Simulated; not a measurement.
# Ti chain started as a zigzag under tension and compression

Wanted: energy, moment and open channels of the Ti chain started as a zigzag from 12 % compression to 30 % stretch.

Program: an electronic-structure code. Level of theory: DFT PBE, plane waves, PAW; relaxation of a chain's period, in the first sound run; inputs show where later runs differ. Results are calculated unless marked as measured.

This is a report of a sequence of runs, with most program output left out.

## Step 1: Starting point

The cell holds 2 atoms: 2 Ti. Cell: a = 9.000 Å, b = 7.500 Å, c = 5.368 Å, α = 90.0°, β = 90.0°, γ = 90.0°. Vacuum lies along a and b. The structure's axis is c.

## Step 2: The relaxed wire

Band widths follow the bond lengths, so the chain is relaxed first. The atoms and the third cell vector are free; the box across stays fixed as vacuum. Moments are seeded so that a magnetic state can form if it lies lower. A Fermi-Dirac smearing is set since the result may be a metal. The pressure printed is a third of the stress's trace over the whole box, vacuum included; only the stress along the axis is relaxed.

input.yaml reads:

```yaml
crystal:
  lattice:
    - [9.0, 0.0, 0.0]
    - [0.0, 7.5, 0.0]
    - [0.0, 0.0, 5.3683213646]
  atoms:
    - { symbol: Ti, position: [0.420711469, 0.5, 0.0], spin: 2.0 }
    - { symbol: Ti, position: [0.579288531, 0.5, 0.5], spin: 2.0 }
magnetization:
  spin_polarized: true
kpoints:
  mp_grid: { grid: [1, 1, 15] }
scf:
  occupations: { method: fermi_dirac, width: 0.05 }
hamiltonian:
  xc: pbe
relax:
  cell: { fix: [a, b, alpha, beta, gamma] }
  max_steps: 60
```

Command:

```console
$ dft run input.yaml --threads 4 --pin off --max-ram 8192MiB --backend cpu --events-out ev --progress --plain --runs-dir out
```

Run time: 54 s. Hardware: 4 threads of Arm Neoverse V1, shared host; peak memory 0.67 GiB; 3.4 min of CPU time.

Relaxation path:

| step | energy less that of the first step (eV) | largest force component (eV/Å) | pressure (GPa) | volume (Å³) |
| --- | --- | --- | --- | --- |
| 1 | 0.0000 | 0.7004 | -1.02 | 362.36 |
| 2 | -0.2653 | 0.1184 | -0.76 | 348.35 |
| 3 | -0.4404 | 0.3965 | -0.49 | 330.66 |
| 4 | -0.6390 | 0.1977 | -0.52 | 312.94 |
| 5 | -0.8396 | 0.1757 | -0.96 | 294.82 |
| 6 | -1.1498 | 0.2182 | -1.16 | 277.15 |
| 7 | -1.4338 | 0.2009 | -0.80 | 259.47 |
| 8 | -1.6713 | 0.1706 | -0.69 | 241.81 |
| 9 | -1.8524 | 0.0997 | -0.54 | 224.18 |
| 10 | -2.2513 | 1.0152 | -0.72 | 206.06 |
| 11 | -2.5101 | 1.3408 | -1.52 | 188.34 |
| 12 | -2.6841 | 0.4070 | 0.74 | 170.71 |
| 13 | -2.7035 | 0.1912 | 0.16 | 176.34 |
| 14 | -2.7053 | 0.0999 | 0.00 | 175.30 |
| 15 | -2.7058 | 0.0070 | 0.08 | 175.37 |
| 16* | -2.7040 | 0.0085 | 0.08 | 175.37 |

Relaxation steps marked * repeat the geometry before them on a plane-wave basis chosen anew for their cell, so energy and pressure can jump there.

The run keeps the 8 symmetry operations that it works with, so distortions that break them were not tested.

| cell as run | before | after | change |
| --- | --- | --- | --- |
| c (Å) | 5.368 | 2.598 | -51.6 % |

The atoms that moved most (Å, along periodic axes as changes of fractional coordinates times the final cell, across vacuum about the mean position):

| atom | dx | dy | dz | length |
| --- | --- | --- | --- | --- |
| Ti1 | -0.310 | 0.000 | 0.000 | 0.310 |
| Ti2 | 0.310 | 0.000 | 0.000 | 0.310 |

The relaxed structure:

```cif
data_structure
_symmetry_space_group_name_H-M 'P 1'
_symmetry_Int_Tables_number 1
_cell_length_a 9.0000
_cell_length_b 7.5000
_cell_length_c 2.5981
_cell_angle_alpha 90.000
_cell_angle_beta 90.000
_cell_angle_gamma 90.000
_cell_volume 175.37
loop_
_atom_site_label
_atom_site_type_symbol
_atom_site_fract_x
_atom_site_fract_y
_atom_site_fract_z
_atom_site_occupancy
Ti1 Ti 0.38621 0.50000 0.00000 1
Ti2 Ti 0.61379 0.50000 0.50000 1
```

This step gave:

```yaml
energy_at_zero_smearing: -4994.5058 eV
total_moment: 0.3201 μB
absolute_moment: 0.3545 μB
cell_length_along_the_wire: 2.598 Å
```

The cell's length comes to 2.598 Å with an absolute moment of 0.35 μB a cell. That is -52 % against the start, more than a small adjustment.

The cell shrank by 51.6 % in its periodic edges. From the first step to the last the energy fell by 2.704 eV, across changes of basis, and the largest move was 0.31 Å (Ti1 and 1 other atom alike).

## Step 3: Strain along the wire, period over the relaxed period 0.88, k-mesh 1×1×35

This step: DFT PBE, plane waves, PAW; relaxation at a fixed period.

The period is set to 0.88 times the relaxed one and the atoms relax within it: the two rows can move towards or away from each other, so bond angles take up part of the strain.

The cell differs from the one that the last finished run ended in (c 2.598 → 2.286 Å).

input.yaml, the sections that differ from step 2:

```yaml
crystal:
  lattice:
    - [9.0, 0.0, 0.0]
    - [0.0, 7.5, 0.0]
    - [0.0, 0.0, 2.2863449363]
  atoms:
    - { symbol: Ti, position: [0.386212326, 0.5, 0.0], spin: 2.0 }
    - { symbol: Ti, position: [0.613787674, 0.5, 0.5], spin: 2.0 }
kpoints:
  mp_grid: { grid: [1, 1, 35] }
relax:
  max_steps: 40
# magnetization, scf, hamiltonian: as in step 2
```

It took 9.5 s on 4 threads; peak memory 0.47 GiB; 34 s of CPU time.

Relaxation path:

| step | energy less that of the first step (eV) | largest force component (eV/Å) |
| --- | --- | --- |
| 1 | 0.0000 | 0.9054 |
| 2 | -0.0363 | 0.5246 |
| 3 | -0.0596 | 0.0377 |
| 4 | -0.0598 | 0.0022 |

Forces are held to the 8 operations that the run works with; a distortion that breaks them can't arise in this run.

The atoms that moved most (Å):

| atom | dx | dy | dz | length |
| --- | --- | --- | --- | --- |
| Ti1 | -0.077 | 0.000 | 0.000 | 0.077 |
| Ti2 | 0.077 | 0.000 | 0.000 | 0.077 |

Final coordinates:

```xyz
2
Lattice="9.0000 0.0000 0.0000 0.0000 7.5000 0.0000 0.0000 0.0000 2.2863" Properties=species:S:1:pos:R:3
Ti    3.3987    3.7500    0.0000
Ti    5.6013    3.7500    1.1432
```

This step gave:

- energy at zero smearing: -4994.1475 eV
- total moment: 0.7243 μB
- absolute moment: 0.7714 μB

Site moment by atom:

| atom | site moment (μB) |
| --- | --- |
| Ti1 | 0.128 |
| Ti2 | 0.128 |

The relaxation ends 30 meV an atom lower, with a largest force component of 0.0022 eV/Å.

## Step 4: At a set period, period over the relaxed period 0.88, k-mesh 1×1×35

This step: DFT PBE, plane waves, PAW; channels and complex bands of a perfect chain.

The period is set to 0.88 times the relaxed one: the two rows can move towards or away from each other, so bond angles take up part of the strain.

input.yaml, the sections that differ from step 3:

```yaml
crystal:
  lattice:
    - [9.0, 0.0, 0.0]
    - [0.0, 7.5, 0.0]
    - [0.0, 0.0, 2.2863449363]
  atoms:
    - { symbol: Ti, position: [0.3776367905, 0.5, 0.0], spin: 0.13 }
    - { symbol: Ti, position: [0.6223632095, 0.5, 0.5], spin: 0.13 }
output:
  transmission:
    e_range: [-2, 2]
    de: 0.035
    kmesh: [1, 1]
    reduced_basis: true
    leads: [[0, 0]]
  stress: true
# magnetization, kpoints, scf, hamiltonian: as in step 3
# relax: removed
```

The job ended after 79 s (4 threads; peak memory 0.77 GiB).

Numbers from this step:

- channels at the energy nearest the Fermi level, spin up: 4
- channels at the energy nearest the Fermi level, spin down: 4
- conductance of the lead as this run defines it: 3.689 G₀
- band gap: 0 eV

Table of open channels of the lead by energy, zero at the Fermi level:

| energy (eV) | spin up | spin down |
| --- | --- | --- |
| -2.00 | 2 | 2 |
| -1.90 | 2 | 2 |
| -1.79 | 2 | 2 |
| -1.69 | 4 | 2 |
| -1.58 | 4 | 2 |
| -1.48 | 4 | 4 |
| -1.37 | 4 | 4 |
| -1.23 | 6 | 4 |
| -1.12 | 6 | 4 |
| -1.02 | 6 | 6 |
| -0.92 | 7 | 6 |
| -0.81 | 5 | 7 |
| -0.70 | 6 | 5 |
| -0.60 | 6 | 6 |
| -0.49 | 4 | 4 |
| -0.39 | 5 | 4 |
| -0.28 | 3 | 4 |
| -0.18 | 4 | 4 |
| -0.07 | 4 | 4 |
| -0.01 | 4 | 4 |
| 0.07 | 4 | 2 |
| 0.17 | 6 | 4 |
| 0.28 | 4 | 4 |
| 0.38 | 4 | 4 |
| 0.48 | 4 | 4 |
| 0.59 | 4 | 4 |
| 0.69 | 6 | 4 |
| 0.80 | 4 | 4 |
| 0.91 | 7 | 4 |
| 1.01 | 6 | 4 |
| 1.11 | 6 | 4 |
| 1.22 | 7 | 5 |
| 1.36 | 6 | 4 |
| 1.47 | 6 | 6 |
| 1.57 | 6 | 7 |
| 1.68 | 6 | 6 |
| 1.78 | 6 | 6 |
| 1.89 | 6 | 6 |
| 1.99 | 6 | 6 |

At the computed energy nearest the Fermi level there are 4 spin-up and 4 spin-down channels, and the thermal average gives 3.69 G₀.

## Step 5: At a strained period, period over the relaxed period 0.92, k-mesh 1×1×34

This step: DFT PBE, plane waves, PAW; relaxation at a fixed period.

The period is set to 0.92 times the relaxed one and the atoms relax within it: the two rows can move towards or away from each other, so bond angles take up part of the strain.

The cell differs from the one that the last finished run ended in (c 2.286 → 2.390 Å).

input.yaml, the sections that differ from step 4:

```yaml
crystal:
  lattice:
    - [9.0, 0.0, 0.0]
    - [0.0, 7.5, 0.0]
    - [0.0, 0.0, 2.3902697061]
  atoms:
    - { symbol: Ti, position: [0.386212326, 0.5, 0.0], spin: 2.0 }
    - { symbol: Ti, position: [0.613787674, 0.5, 0.5], spin: 2.0 }
kpoints:
  mp_grid: { grid: [1, 1, 34] }
relax:
  max_steps: 40
# magnetization, scf, hamiltonian: as in step 4
# output: removed
```

The job ended after 11 s (4 threads; peak memory 0.49 GiB; 39 s of CPU time).

Step by step:

| step | energy less that of the first step (eV) | largest force component (eV/Å) |
| --- | --- | --- |
| 1 | 0.0000 | 0.4867 |
| 2 | -0.0106 | 0.2056 |
| 3 | -0.0132 | 0.0161 |
| 4 | -0.0132 | 0.0042 |

The run keeps the 8 symmetry operations that it works with, so distortions that break them were not tested.

The atoms that moved most (Å):

| atom | dx | dy | dz | length |
| --- | --- | --- | --- | --- |
| Ti1 | -0.029 | 0.000 | 0.000 | 0.029 |
| Ti2 | 0.029 | 0.000 | 0.000 | 0.029 |

Final coordinates:

```xyz
2
Lattice="9.0000 0.0000 0.0000 0.0000 7.5000 0.0000 0.0000 0.0000 2.3903" Properties=species:S:1:pos:R:3
Ti    3.4472    3.7500    0.0000
Ti    5.5528    3.7500    1.1951
```

The relaxation ends 6.6 meV an atom lower, with a largest force component of 0.0042 eV/Å.

## Step 6: At a set period, period over the relaxed period 0.92, k-mesh 1×1×34

This step: DFT PBE, plane waves, PAW; channels and complex bands of a perfect chain.

The period is set to 0.92 times the relaxed one: the two rows can move towards or away from each other, so bond angles take up part of the strain.

input.yaml, the sections that differ from step 5:

```yaml
crystal:
  lattice:
    - [9.0, 0.0, 0.0]
    - [0.0, 7.5, 0.0]
    - [0.0, 0.0, 2.3902697061]
  atoms:
    - { symbol: Ti, position: [0.3830220302, 0.5, 0.0], spin: 2.0 }
    - { symbol: Ti, position: [0.6169779698, 0.5, 0.5], spin: 2.0 }
output:
  transmission:
    e_range: [-2, 2]
    de: 0.035
    kmesh: [1, 1]
    reduced_basis: true
    leads: [[0, 0]]
  stress: true
# magnetization, kpoints, scf, hamiltonian: as in step 5
# relax: removed
```

It took 77 s on 4 threads; peak memory 0.76 GiB; 4.5 min of CPU time.

At the computed energy nearest the Fermi level there are 3 spin-up and 4 spin-down channels, and the thermal average gives 3.47 G₀.

## Step 7: Strain along the wire, period over the relaxed period 0.96, k-mesh 1×1×33

This step: DFT PBE, plane waves, PAW; relaxation at a fixed period.

The period is set to 0.96 times the relaxed one and the atoms relax within it: the two rows can move towards or away from each other, so bond angles take up part of the strain.

The cell differs from the one that the last finished run ended in (c 2.390 → 2.494 Å).

input.yaml, the sections that differ from step 6:

```yaml
crystal:
  lattice:
    - [9.0, 0.0, 0.0]
    - [0.0, 7.5, 0.0]
    - [0.0, 0.0, 2.494194476]
  atoms:
    - { symbol: Ti, position: [0.386212326, 0.5, 0.0], spin: 2.0 }
    - { symbol: Ti, position: [0.613787674, 0.5, 0.5], spin: 2.0 }
kpoints:
  mp_grid: { grid: [1, 1, 33] }
relax:
  max_steps: 40
# magnetization, scf, hamiltonian: as in step 6
# output: removed
```

Wall time 9.3 s (4 threads); peak memory 0.48 GiB.

Step by step:

| step | energy less that of the first step (eV) | largest force component (eV/Å) |
| --- | --- | --- |
| 1 | 0.0000 | 0.2190 |
| 2 | -0.0022 | 0.0639 |
| 3 | -0.0024 | 0.0009 |
| 4 | -0.0024 | 0.0009 |

Forces are held to the 8 operations that the run works with; a distortion that breaks them can't arise in this run.

The atoms that moved most (Å):

| atom | dx | dy | dz | length |
| --- | --- | --- | --- | --- |
| Ti1 | -0.011 | 0.000 | 0.000 | 0.011 |
| Ti2 | 0.011 | 0.000 | 0.000 | 0.011 |

The relaxed structure:

```xyz
2
Lattice="9.0000 0.0000 0.0000 0.0000 7.5000 0.0000 0.0000 0.0000 2.4942" Properties=species:S:1:pos:R:3
Ti    3.4647    3.7500    0.0000
Ti    5.5353    3.7500    1.2471
```

The relaxation ends 1.2 meV an atom lower, with a largest force component of 9.3e-4 eV/Å.

## Step 8: At a set period, period over the relaxed period 0.96, k-mesh 1×1×33

This step: DFT PBE, plane waves, PAW; channels and complex bands of a perfect chain.

The period is set to 0.96 times the relaxed one: the two rows can move towards or away from each other, so bond angles take up part of the strain.

input.yaml, the sections that differ from step 7:

```yaml
crystal:
  lattice:
    - [9.0, 0.0, 0.0]
    - [0.0, 7.5, 0.0]
    - [0.0, 0.0, 2.494194476]
  atoms:
    - { symbol: Ti, position: [0.3849673809, 0.5, 0.0], spin: 0.05 }
    - { symbol: Ti, position: [0.6150326191, 0.5, 0.5], spin: 0.05 }
output:
  transmission:
    e_range: [-2, 2]
    de: 0.035
    kmesh: [1, 1]
    reduced_basis: true
    leads: [[0, 0]]
  stress: true
# magnetization, kpoints, scf, hamiltonian: as in step 7
# relax: removed
```

Run time: 94 s. Hardware: 4 threads; peak memory 0.84 GiB.

At the computed energy nearest the Fermi level there are 3 spin-up and 4 spin-down channels, and the thermal average gives 3.50 G₀.

## Step 9: At a strained period, period over the relaxed period 1, k-mesh 1×1×31

This step: DFT PBE, plane waves, PAW; relaxation at a fixed period.

The period is set to 1.0 times the relaxed one and the atoms relax within it, as the point of reference.

input.yaml, the sections that differ from step 8:

```yaml
crystal:
  lattice:
    - [9.0, 0.0, 0.0]
    - [0.0, 7.5, 0.0]
    - [0.0, 0.0, 2.5981192458]
  atoms:
    - { symbol: Ti, position: [0.386212326, 0.5, 0.0], spin: 2.0 }
    - { symbol: Ti, position: [0.613787674, 0.5, 0.5], spin: 2.0 }
kpoints:
  mp_grid: { grid: [1, 1, 31] }
relax:
  max_steps: 40
# magnetization, scf, hamiltonian: as in step 8
# output: removed
```

Run time: 4.9 s. Hardware: 4 threads; peak memory 0.48 GiB.

No atom moved by 0.005 Å in the relaxation.

## Step 10: At a set period, period over the relaxed period 1, k-mesh 1×1×31

This step: DFT PBE, plane waves, PAW; channels and complex bands of a perfect chain.

The period is set to 1.0 times the relaxed one, as the point of reference.

input.yaml: that of step 9 with these lines changed.

```diff
@@ -16,3 +16,9 @@
   xc: pbe
-relax:
-  max_steps: 40
+output:
+  transmission:
+    e_range: [-2, 2]
+    de: 0.035
+    kmesh: [1, 1]
+    reduced_basis: true
+    leads: [[0, 0]]
+  stress: true
```

Wall time 88 s (4 threads); peak memory 0.83 GiB.

Table of open channels of the lead by energy, zero at the Fermi level:

| energy (eV) | spin up | spin down |
| --- | --- | --- |
| -2.000 | 2 | 2 |
| -1.790 | 2 | 2 |
| -1.615 | 2 | 2 |
| -1.405 | 2 | 2 |
| -1.195 | 2 | 2 |
| -0.985 | 4 | 4 |
| -0.810 | 4 | 4 |
| -0.600 | 3 | 5 |
| -0.390 | 3 | 1 |
| -0.215 | 4 | 4 |
| -0.005 | 3 | 4 |
| 0.205 | 3 | 4 |
| 0.415 | 3 | 5 |
| 0.590 | 4 | 3 |
| 0.800 | 4 | 4 |
| 1.010 | 6 | 4 |
| 1.185 | 7 | 6 |
| 1.395 | 8 | 6 |
| 1.605 | 7 | 8 |
| 1.815 | 8 | 8 |

At the computed energy nearest the Fermi level there are 3 spin-up and 4 spin-down channels, and the thermal average gives 3.51 G₀.

## Step 11: Strain along the wire, period over the relaxed period 1.04, k-mesh 1×1×30

This step: DFT PBE, plane waves, PAW; relaxation at a fixed period.

The period is set to 1.04 times the relaxed one and the atoms relax within it: the two rows can move towards or away from each other, so bond angles take up part of the strain.

The cell differs from the one that the last finished run ended in (c 2.598 → 2.702 Å).

input.yaml, the sections that differ from step 10:

```yaml
crystal:
  lattice:
    - [9.0, 0.0, 0.0]
    - [0.0, 7.5, 0.0]
    - [0.0, 0.0, 2.7020440156]
  atoms:
    - { symbol: Ti, position: [0.386212326, 0.5, 0.0], spin: 2.0 }
    - { symbol: Ti, position: [0.613787674, 0.5, 0.5], spin: 2.0 }
kpoints:
  mp_grid: { grid: [1, 1, 30] }
relax:
  max_steps: 40
# magnetization, scf, hamiltonian: as in step 10
# output: removed
```

The job ended after 10 s (4 threads; peak memory 0.5 GiB).

The relaxation ends 1.1 meV an atom lower, with a largest force component of 9.1e-5 eV/Å.

## Step 12: The chain at a fixed length, period over the relaxed period 1.04, k-mesh 1×1×30

This step: DFT PBE, plane waves, PAW; channels and complex bands of a perfect chain.

The period is set to 1.04 times the relaxed one: the two rows can move towards or away from each other, so bond angles take up part of the strain.

input.yaml, the sections that differ from step 11:

```yaml
crystal:
  lattice:
    - [9.0, 0.0, 0.0]
    - [0.0, 7.5, 0.0]
    - [0.0, 0.0, 2.7020440156]
  atoms:
    - { symbol: Ti, position: [0.3873614549, 0.5, 0.0], spin: 2.0 }
    - { symbol: Ti, position: [0.6126385451, 0.5, 0.5], spin: 2.0 }
output:
  transmission:
    e_range: [-2, 2]
    de: 0.035
    kmesh: [1, 1]
    reduced_basis: true
    leads: [[0, 0]]
  stress: true
# magnetization, kpoints, scf, hamiltonian: as in step 11
# relax: removed
```

Wall time 86 s (4 threads); peak memory 0.8 GiB.

At the computed energy nearest the Fermi level there are 3 spin-up and 4 spin-down channels, and the thermal average gives 3.72 G₀. The change of length costs 0.020 eV a cell and leaves an absolute moment of 0.28 μB a cell.

For the conductance of the lead as this run defines it, step 6 gave 3.47 G₀; this run, with period over the relaxed period 1.04 and k-mesh 1×1×30, gives 3.72 G₀ (+7 %).

## Step 13: Strain along the wire, period over the relaxed period 1.08, k-mesh 1×1×29

This step: DFT PBE, plane waves, PAW; relaxation at a fixed period.

The period is set to 1.08 times the relaxed one and the atoms relax within it: the two rows can move towards or away from each other, so bond angles take up part of the strain.

The cell differs from the one that the last finished run ended in (c 2.702 → 2.806 Å).

input.yaml, the sections that differ from step 12:

```yaml
crystal:
  lattice:
    - [9.0, 0.0, 0.0]
    - [0.0, 7.5, 0.0]
    - [0.0, 0.0, 2.8059687855]
  atoms:
    - { symbol: Ti, position: [0.386212326, 0.5, 0.0], spin: 2.0 }
    - { symbol: Ti, position: [0.613787674, 0.5, 0.5], spin: 2.0 }
kpoints:
  mp_grid: { grid: [1, 1, 29] }
relax:
  max_steps: 40
# magnetization, scf, hamiltonian: as in step 12
# output: removed
```

Elapsed: 12 s, on 4 threads; peak memory 0.5 GiB.

The relaxation ends 4.0 meV an atom lower, with a largest force component of 4.9e-4 eV/Å. The starting moments have collapsed: the run ends non-magnetic.

[end of part 1 of 2]

[Logs are printed without paths, hosts, clocks, repeated set-up lines and the standing remarks that a program may print on its own settings, such as how far it seeks lower states.]

[Hosts, paths, dates, database ids (printed as entryN), source tags and the programs' standing remarks are cut or masked in the printed files.]
